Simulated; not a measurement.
# The In2S2 bilayer (AB) under a gate, part 3 of 3

Wanted: Fermi level and gate voltage of the In2S2 bilayer (AB) as it is charged.

Plane-wave DFT, PBE-D3(BJ), built-in PAW.

So far. Step 7 (Gated layer, added electrons 10×10¹³ per cm², start …): Against the uncharged case this takes +8.51 V.

## 8. Gated layer, added electrons -1×10¹³ per cm², start atoms

Input file input.yaml:

```yaml
crystal:
  lattice:
    - [3.8775500685, 0.0, 0.0]
    - [-1.9387750342, 3.3580568637, 0.0]
    - [0.0, 0.0, 56.2268877553]
  atoms:
    - { symbol: S, position: [0.3333333333, 0.6666666667, 0.3823793359] }
    - { symbol: In, position: [0.0, 0.0, 0.4035745823] }
    - { symbol: In, position: [0.0, 0.0, 0.4533256002] }
    - { symbol: S, position: [0.3333333333, 0.6666666667, 0.4743874705] }
    - { symbol: S, position: [0.6666666667, 0.3333333333, 0.5256008851] }
    - { symbol: In, position: [0.3333333333, 0.6666666667, 0.5466741579] }
    - { symbol: In, position: [0.3333333333, 0.6666666667, 0.596426337] }
    - { symbol: S, position: [0.6666666667, 0.3333333333, 0.6176206641] }
  periodic: [true, true, false]
  symmetry: { detect: true }
total_charge: 0.013021
kpoints:
  mp_grid: { grid: [42, 42, 1] }
hamiltonian:
  xc: pbe
  dispersion: d3bj
scf:
  occupations: { method: fermi_dirac, width: 0.02585 }
  convergence: { dr2_threshold: 1.0e-10 }
output:
  forces: true
  eigenvalues: true
  write_potential: true
  write_density: true
  volumetric_format: npy
external_charges:
  - { charge: 0, barrier: 10, axis: 3, height: 38.227, sigma: 0.25 }
  - { charge: -0.013021, axis: 3, height: 39.727, sigma: 0.5 }
```

Command:

```bash
$ dft run input.yaml --threads 4 --pin off --max-ram 16384MiB --backend cpu --events-out ev --progress --plain --runs-dir out
```

Numbers of over 12 decimals in the logs are rounded to 6 here.

The program printed:

```text
[...]
Crystal: 8 atoms, lattice volume = 732.132 Å³
Basis set: ecut = 420 eV, 14443 PW (Γ), exchange–correlation on 54×54×768 points (8 copies of the dense FFT grid, shifted against one another)
Bands: 46, of which v1, the nominal top of the filled ones, is band 38 counted from 1 (37 counted from 0)
Symmetry: 6 space group operations
[...]
k-points: 169 of 1764 (time reversal used)
[...]
--- Band table (eV; the first three rows and the last of 169) ---
  k-point 0: bands = [... 34 lower, -7.3726, -7.3726, -7.1859, -6.4853, -5.0992, -4.5242, -3.5486, -3.4288, ... 4 higher]
  k-point 1: bands = [... 34 lower, -7.4086, -7.3787, -7.1555, -6.4803, -5.0649, -4.5035, -3.5185, -3.3983, ... 4 higher]
  k-point 2: bands = [... 34 lower, -7.4718, -7.3965, -7.1026, -6.4685, -4.9692, -4.4446, -3.4321, -3.3106, ... 4 higher]
  k-point 168: bands = [... 34 lower, -8.2790, -8.1005, -7.7259, -7.5319, -4.0823, -4.0283, -3.2796, -3.1914, ... 4 higher]
[key lines of the parts left out:]
SCF converged after 15 iterations
Free energy (F): -26005.695461 eV
Fermi energy:    -6.389294 eV
```

The job ended after 5.1 min (4 threads of Arm Neoverse V1, shared host; peak memory 3.7 GiB).

Against the uncharged case this takes -1.46 V.

## 9. Gated layer, added electrons -3×10¹³ per cm², start atoms

Changes to input.yaml since step 8:

```diff
@@ -16,3 +16,3 @@
   symmetry: { detect: true }
-total_charge: 0.013021
+total_charge: 0.039063
 kpoints:
@@ -33,2 +33,2 @@
   - { charge: 0, barrier: 10, axis: 3, height: 38.227, sigma: 0.25 }
-  - { charge: -0.013021, axis: 3, height: 39.727, sigma: 0.5 }
+  - { charge: -0.039063, axis: 3, height: 39.727, sigma: 0.5 }
```

The program printed:

```text
[...]
Crystal: 8 atoms, lattice volume = 732.132 Å³
Basis set: ecut = 420 eV, 14443 PW (Γ), exchange–correlation on 54×54×768 points (8 copies of the dense FFT grid, shifted against one another)
Bands: 46, of which v1, the nominal top of the filled ones, is band 38 counted from 1 (37 counted from 0)
Symmetry: 6 space group operations
[...]
k-points: 169 of 1764 (time reversal used)
[...]
--- Band table (eV; the first three rows and the last of 169) ---
  k-point 0: bands = [... 34 lower, -8.0168, -8.0168, -7.9440, -7.2076, -5.8574, -5.2476, -4.3561, -4.1104, ... 4 higher]
  k-point 1: bands = [... 34 lower, -8.0509, -8.0230, -7.9126, -7.2027, -5.8240, -5.2264, -4.3260, -4.0799, ... 4 higher]
  k-point 2: bands = [... 34 lower, -8.1446, -8.0415, -7.8592, -7.1913, -5.7308, -5.1661, -4.2396, -3.9922, ... 4 higher]
  k-point 168: bands = [... 34 lower, -9.0864, -8.7595, -8.5374, -8.2259, -4.8926, -4.7199, -4.0809, -3.8809, ... 4 higher]
[key lines of the parts left out:]
SCF converged after 15 iterations
Free energy (F): -26005.500086 eV
Fermi energy:    -7.144172 eV
```

Wall time 4.9 min (4 threads); peak memory 3.7 GiB; 19 min of CPU time.

Against the uncharged case this takes -3.03 V.

## 10. Gated layer, added electrons -6×10¹³ per cm²

Changes to input.yaml since step 9:

```diff
@@ -16,5 +16,8 @@
   symmetry: { detect: true }
-total_charge: 0.039063
+total_charge: 0.078126
 kpoints:
   mp_grid: { grid: [42, 42, 1] }
+  band_path:
+    path: [[0, 0, 0], [0.5, 0, 0], [0.33333333, 0.33333333, 0], [0, 0, 0]]
+    npoints: 16
 hamiltonian:
@@ -28,2 +31,3 @@
   eigenvalues: true
+  dos: { projected: true, e_range: [-3, 3], de: 0.01 }
   write_potential: true
@@ -31,4 +35,5 @@
   volumetric_format: npy
+  elf: true
 external_charges:
   - { charge: 0, barrier: 10, axis: 3, height: 38.227, sigma: 0.25 }
-  - { charge: -0.039063, axis: 3, height: 39.727, sigma: 0.5 }
+  - { charge: -0.078126, axis: 3, height: 39.727, sigma: 0.5 }
```

The program printed:

```text
[...]
Crystal: 8 atoms, lattice volume = 732.132 Å³
Basis set: ecut = 420 eV, 14443 PW (Γ), exchange–correlation on 54×54×768 points (8 copies of the dense FFT grid, shifted against one another)
Bands: 46, of which v1, the nominal top of the filled ones, is band 38 counted from 1 (37 counted from 0)
Symmetry: 6 space group operations
[...]
k-points: 169 of 1764 (time reversal used)
[...]
--- Band table (eV; the first three rows and the last of 169) ---
  k-point 0: bands = [... 34 lower, -9.0949, -9.0238, -9.0238, -8.3008, -7.0074, -6.3424, -5.5495, -5.1682, ... 4 higher]
  k-point 1: bands = [... 34 lower, -9.0706, -9.0489, -9.0301, -8.2958, -6.9754, -6.3205, -5.5195, -5.1377, ... 4 higher]
  k-point 2: bands = [... 34 lower, -9.1504, -9.0488, -9.0074, -8.2842, -6.8860, -6.2583, -5.4333, -5.0501, ... 4 higher]
  k-point 168: bands = [... 34 lower, -10.2787, -9.7747, -9.7335, -9.3026, -6.0878, -5.8005, -5.2632, -4.9580, ... 4 higher]
[key lines of the parts left out:]
SCF converged after 17 iterations
Free energy (F): -26005.136085 eV
Fermi energy:    -8.258885 eV
```

The job ended after 5.8 min (4 threads; peak memory 3.7 GiB; 23 min of CPU time).

The density of states has structure finer than the step of the table below, so its rows give means over 0.1 eV, whole bins alone (the curve runs from -3 to 1.99 eV). Peaks (eV: height): -2.40: 13.6, -2.16: 11.7, -1.96: 13.3, -1.83: 14.8, -1.68: 17.5, -1.29: 9.65, -0.58: 13.9.

Table of density of states by energy, zero at the Fermi level; means over each step:

energy (eV), density of states (states/eV a cell) and a bar:
```
     -2.9        8.0 ####################
     -2.8        5.6 ##############
     -2.7        4.9 ############
     -2.6        6.0 ###############
     -2.5        6.2 ###############
     -2.4       10.3 ##########################
     -2.3        9.6 ########################
     -2.2        8.9 ######################
     -2.1        7.7 ###################
     -2.0       10.1 #########################
     -1.9        7.7 ###################
     -1.8        9.6 ########################
     -1.7       12.0 ##############################
     -1.6        8.9 ######################
     -1.5        4.7 ############
     -1.4        4.8 ############
     -1.3        6.2 ###############
     -1.2        4.0 ##########
     -1.1        3.2 ########
     -1.0        5.2 #############
     -0.9        4.5 ###########
     -0.8        4.0 ##########
     -0.7        3.8 #########
     -0.6        6.4 ################
     -0.5        1.5 ####
     -0.4        1.5 ####
     -0.3        1.5 ####
     -0.2        1.5 ####
     -0.1        1.8 ####
      0.0        2.7 #######
      0.1        0.0 
      0.2        0.0 
      0.3        0.0 
      0.4        0.0 
      0.5        0.0 
      0.6        0.0 
      0.7        0.0 
      0.8        0.0 
      0.9        0.0 
      1.0        0.0 
      1.1        0.0 
      1.2        0.0 
      1.3        0.1 
      1.4        0.2 
      1.5        0.2 
      1.6        0.2 
      1.7        0.2 #
      1.8        0.8 ##
      1.9        1.5 ####
```

Against the uncharged case this takes -5.35 V.

## 11. Gated layer, added electrons -10×10¹³ per cm²

Changes to input.yaml since step 10:

```diff
@@ -16,3 +16,3 @@
   symmetry: { detect: true }
-total_charge: 0.078126
+total_charge: 0.13021
 kpoints:
@@ -38,2 +38,2 @@
   - { charge: 0, barrier: 10, axis: 3, height: 38.227, sigma: 0.25 }
-  - { charge: -0.078126, axis: 3, height: 39.727, sigma: 0.5 }
+  - { charge: -0.13021, axis: 3, height: 39.727, sigma: 0.5 }
```

The program printed:

```text
[...]
Crystal: 8 atoms, lattice volume = 732.132 Å³
Basis set: ecut = 420 eV, 14443 PW (Γ), exchange–correlation on 54×54×768 points (8 copies of the dense FFT grid, shifted against one another)
Bands: 46, of which v1, the nominal top of the filled ones, is band 38 counted from 1 (37 counted from 0)
Symmetry: 6 space group operations
[...]
k-points: 169 of 1764 (time reversal used)
[...]
k-point 0: bands = [... 34 lower, -10.6449, -10.4113, -10.4113, -9.7794, -8.5545, -7.8239, -7.1335, -6.6146, ... 4 higher]
  k-point 1: bands = [... 34 lower, -10.6136, -10.4421, -10.4176, -9.7741, -8.5242, -7.8014, -7.1036, -6.5842, ... 4 higher]
  k-point 2: bands = [... 34 lower, -10.5723, -10.5197, -10.4364, -9.7616, -8.4391, -7.7376, -7.0175, -6.4970, ... 4 higher]
  k-point 168: bands = [... 34 lower, -11.8307, -11.3192, -11.1577, -10.7760, -7.6729, -7.2864, -6.8305, -6.4401, ... 4 higher]
[key lines of the parts left out:]
SCF converged after 19 iterations
Free energy (F): -26004.519479 eV
Fermi energy:    -9.753736 eV
```

Wall time 6.5 min (4 threads); peak memory 3.7 GiB.

The density of states has structure finer than the step of the table below, so its rows give means over 0.2 eV, whole bins alone (the curve runs from -3 to 1.99 eV). Peaks (eV: height): -2.97: 10.4, -2.41: 10.9, -2.22: 16.2, -2.02: 14.3, -1.80: 14.0, -1.63: 16.0, -0.65: 12.9.

Table of density of states by energy, zero at the Fermi level; means over each step:

```csv
energy (eV),density of states (states/eV a cell)
-2.8,5.87
-2.6,6.19
-2.4,8.66
-2.2,8.69
-2.0,8.19
-1.8,7.98
-1.6,9.16
-1.4,5.91
-1.2,3.64
-1.0,4.00
-0.8,4.73
-0.6,4.14
-0.4,1.46
-0.2,1.58
0.0,1.95
0.2,0
0.4,0
0.6,0
0.8,0
1.0,0
1.2,0.0656
1.4,0.169
1.6,0.214
1.8,1.33
```

Against the uncharged case this takes -8.44 V.

## 12. The series together

This step: plane-wave DFT, PBE-D3(BJ), built-in PAW; charging by gates.

The potential behind each gate is read from every run and counted from the uncharged case.

Voltage on the gate against the layer's Fermi level, from the uncharged case. Table of gate voltage by added electrons:

```csv
added electrons (10¹³ per cm²),gate voltage (V)
-10.00,-8.44
-6.00,-5.35
-3.00,-3.03
-1.00,-1.46
0.00,0
1.00,1.53
3.00,3.23
6.00,5.62
10.00,8.51
```

Charge step over voltage step between neighbouring densities. Table of total capacitance by added electrons:

```csv
added electrons (10¹³ per cm²),total capacitance (µF/cm²)
-8.00,2.08
-4.50,2.07
-2.00,2.03
-0.50,1.10
0.50,1.05
2.00,1.89
4.50,2.01
8.00,2.22
```

Work function of the face away from the gate. Table of work function of the far face by added electrons:

```csv
added electrons (1e13 /cm²),work function of the far face (eV)
-10.00,5.72
-6.00,5.81
-3.00,5.90
-1.00,5.97
0.00,5.36
1.00,4.69
3.00,4.61
6.00,4.51
10.00,4.49
```

By hand: 10¹³ electrons per cm² are 0.001 e/Å², which by Gauss's law end a field of 0.181 V/Å. At 10×10¹³ holes per cm² the field towards a gate is 1.810 V/Å, which over the 5 Å from the outer atoms would drop 9.05 V; the run needs 8.44 V.

## 13. The same run with other settings: kpoints.mp_grid.shift = [0.5, 0.5, 0.0]

This step: plane-wave DFT, PBE-D3(BJ), built-in PAW.

A run with a changed input: it repeats the earlier run at 1 × 10¹³ added electrons per cm² with kpoints.mp_grid.shift to [0.5, 0.5, 0.0].

input.yaml, the sections that differ from step 11:

```yaml
total_charge: -0.013021
kpoints:
  mp_grid: { grid: [42, 42, 1], shift: [0.5, 0.5, 0.0] }
output:
  forces: true
  eigenvalues: true
  write_potential: true
  write_density: true
  volumetric_format: npy
external_charges:
  - { charge: 0, barrier: 10, axis: 3, height: 38.227, sigma: 0.25 }
  - { charge: 0.013021, axis: 3, height: 39.727, sigma: 0.5 }
# crystal, hamiltonian, scf: as in step 11
```

The program printed:

```text
Warning: crystal.symmetry: narrowed to the stabiliser of the k-point mesh — unitary ops 6 → 2; excluded 4 operations that carry a point of the 42×42×1 mesh (shift [0.5, 0.5, 0]) off the mesh (the run samples exactly the mesh kpoints.mp_grid names, as under crystal.symmetry.detect: false, and its converged state has the mesh's symmetry, not the crystal's; ε∞, the Born charges and the force constants of a linear response (`dielectric:` by the response, `phonons.method: dfpt`) are averaged over those of the crystal's operations that the state keeps within a tolerance, where `mesh_tensors`, `unaveraged_element` or `gamma_mean_max_change_ev_ang2` stands beside them; [rest of the remark cut]
[...]
Crystal: 8 atoms, lattice volume = 732.132 Å³
Basis set: ecut = 420 eV, 14443 PW (Γ), exchange–correlation on 54×54×768 points (8 copies of the dense FFT grid, shifted against one another)
Bands: 47, of which v1, the nominal top of the filled ones, is band 38 counted from 1 (37 counted from 0)
Symmetry: 2 space group operations
k-points: 462 of 1764 (time reversal used)
[...]
SCF iter   1: F=—  HF=-26007.470793 eV  |F-HF|=—  |Δ(HF+E_count)|=         —  Δρ=2.07e-2  dr2=6.51e0  ethr=3.10e-3  ⟨swp⟩=16.7  Hψ=153825  notcnv=0  defer=1
[...]
SCF iter  16: F=-26005.834467 eV  HF=-26005.834467 eV  |F-HF|=7.86e-10  |Δ(HF+E_count)|=  3.20e-10  Δρ=8.53e-8  dr2=7.20e-11  ethr=1.00e-12  ⟨swp⟩=25.0  Hψ=215300  notcnv=0
SCF 1 converged in 16 iterations: F = -26005.834467 eV  dr2 = 7.20e-11
[...]
SCF converged after 16 iterations
Free energy (F): -26005.834467 eV
[...]
Internal energy: -26005.834191 eV  (E = F + TS)
E sigma→0 (E₀):  -26005.834329 eV
Entropy (-TS):   -0.000276 eV (-0.035 meV/atom)
Fermi energy:    -4.257416 eV
[...]
--- Forces (eV/Å), atoms and charges each counted from 1 ---
  atom   1  S     -0.00000001     0.00000001     0.00417227
  atom   2  In    -0.00000008     0.00000004    -0.01017354
  atom   3  In    -0.00000002     0.00000001    -0.00732326
  atom   4  S      0.00000054    -0.00000031     0.01179127
  atom   5  S     -0.00000034     0.00000020     0.02103313
  atom   6  In    -0.00000008     0.00000004    -0.02647150
  atom   7  In     0.00000000    -0.00000000    -0.02638682
  atom   8  S     -0.00000002     0.00000001     0.02885007
  external charge   1     0.00000000     0.00000000     0.00568709
  external charge   2     0.00000000     0.00000000    -0.00117778
  max |Σ_I F_I| component, the external charges' with the atoms': 9.27e-7 eV/Å
--- Band table (eV; the first three rows and the last of 462) ---
  k-point 0: bands = [... 34 lower, -6.6823, -6.6563, -6.4250, -5.7568, -4.3351, -3.7795, -2.7656, -2.6876, ... 5 higher]
  k-point 1: bands = [... 34 lower, -6.7238, -6.6708, -6.3761, -5.7452, -4.2532, -3.7298, -2.6933, -2.6134, ... 5 higher]
  k-point 2: bands = [... 34 lower, -6.7503, -6.6962, -6.3279, -5.7314, -4.1223, -3.6482, -2.5725, -2.4894, ... 5 higher]
  k-point 461: bands = [... 34 lower, -7.5927, -7.5275, -6.9045, -6.7384, -3.7490, -3.5897, -3.3173, -3.1073, ... 5 higher]
```

The job ended after 15 min (4 threads; peak memory 8.5 GiB).

Numbers from this step:

```
energy at zero smearing                                                             : -26005.8343 eV
potential beyond the upper barrier and gate, less the barrier, from the Fermi level : 3.827 eV
```

```csv
quantity,this run,earlier run,difference
"potential beyond the upper barrier and gate, less the barrier, from the Fermi level (eV)",3.827,3.827,-1.0e-4
```

Nothing in the table moves by 0.01 in its unit. The run took 16 SCF cycles against 17.

## 14. A changed input

An input spoilt on purpose, to show how the run answers: it repeats the earlier run at 1 × 10¹³ added electrons per cm² with basis.ENCUT to 60, and scf.max_iter set to 50.

Changes to input.yaml since step 13:

```diff
@@ -18,3 +18,3 @@
 kpoints:
-  mp_grid: { grid: [42, 42, 1], shift: [0.5, 0.5, 0.0] }
+  mp_grid: { grid: [42, 42, 1] }
 hamiltonian:
@@ -25,2 +25,3 @@
   convergence: { dr2_threshold: 1.0e-10 }
+  max_iter: 50
 output:
@@ -34 +35,3 @@
   - { charge: 0.013021, axis: 3, height: 39.727, sigma: 0.5 }
+basis:
+  ENCUT: 60
```

The program printed:

```text
Error: YAML parse error: error: line 37 column 3: unknown field `ENCUT`, expected one of ecutwfc, ecutrho_ratio, smooth_cutoff_half_width, xc_grid, low_memory, fft_grid_basis, precision, gaussian, splines
  --> <input>:37:3
   |
35 |   - { charge: 0.013021, axis: 3, height: 39.727, sigma: 0.5 }
36 | basis:
37 |   ENCUT: 60
   |   ^ unknown field `ENCUT`, expected one of ecutwfc, ecutrho_ratio, smooth_cutoff_half_width, xc_grid, low_memory, fft_grid_basis, precision, gaussian, splines
```

The job ended after 0.02 s (4 threads; peak memory 0.022 GiB).

The input was rejected at the start.

The program's message: “Error: YAML parse error: error: line 37 column 3: unknown field `ENCUT`, expected one of ecutwfc, ecutrho_ratio, smooth_cutoff_half_width, xc_grid, low_memory, fft_grid_basis, precision, gaussian, spl …”

The fault put into the input: a keyword of another program.

## 15. What came out

| Item | Value |
| --- | --- |
| gap with uncharged gates | 1.36 eV |
| gate voltage at 10×10¹³ holes per cm² | -8.44 V |
| gate voltage at 10×10¹³ electrons per cm² | +8.51 V |
| total capacitance near 8×10¹³ holes per cm² | 2.08 µF/cm² |

What this shows: Putting 10×10¹³ holes per cm² on the layer takes -8.44 V on the gate; how far the Fermi level moves against the bands is taken for single layers without spin and with an even electron count alone. Between the first holes and the first electrons the voltage runs over 2.98 V: the drop across the plates for that charge, plus the way of the Fermi level through the region of the 1.36 eV gap. The zero of the voltage lies where the smearing puts the uncharged Fermi level. Plates 5 Å apart would give 1.77 µF/cm² in vacuum; the computed total runs from 1.0 to 2.22 µF/cm². A value over that of the plates means that the screening charge has its centre outside the outer atoms; a low density of states works the other way. Few carriers sample few k-points, so the slopes at the lowest densities depend on the mesh and on the temperature. The gates are charged sheets behind model barriers, not atoms. Spin-orbit coupling is left out, which matters for the bands of elements this heavy.

[Logs are printed without paths, hosts, clocks, repeated set-up lines and the standing remarks that a program may print on its own settings, such as how far it seeks lower states.]

[Hosts, paths, dates, database ids (printed as entryN), source tags and the programs' standing remarks are cut or masked in the printed files.]

[Maps of the electrostatic potential energy from the program leave out the sawtooth potential of an applied field or a dipole correction, so their vacuum need not be flat; planar profiles and work functions include it.]

[The density of states shown here was stored with 400 of the rows of the run's finer table, so its peaks can read low, often by over a quarter, or be missed, and its means over a window can be off by a tenth or more.]
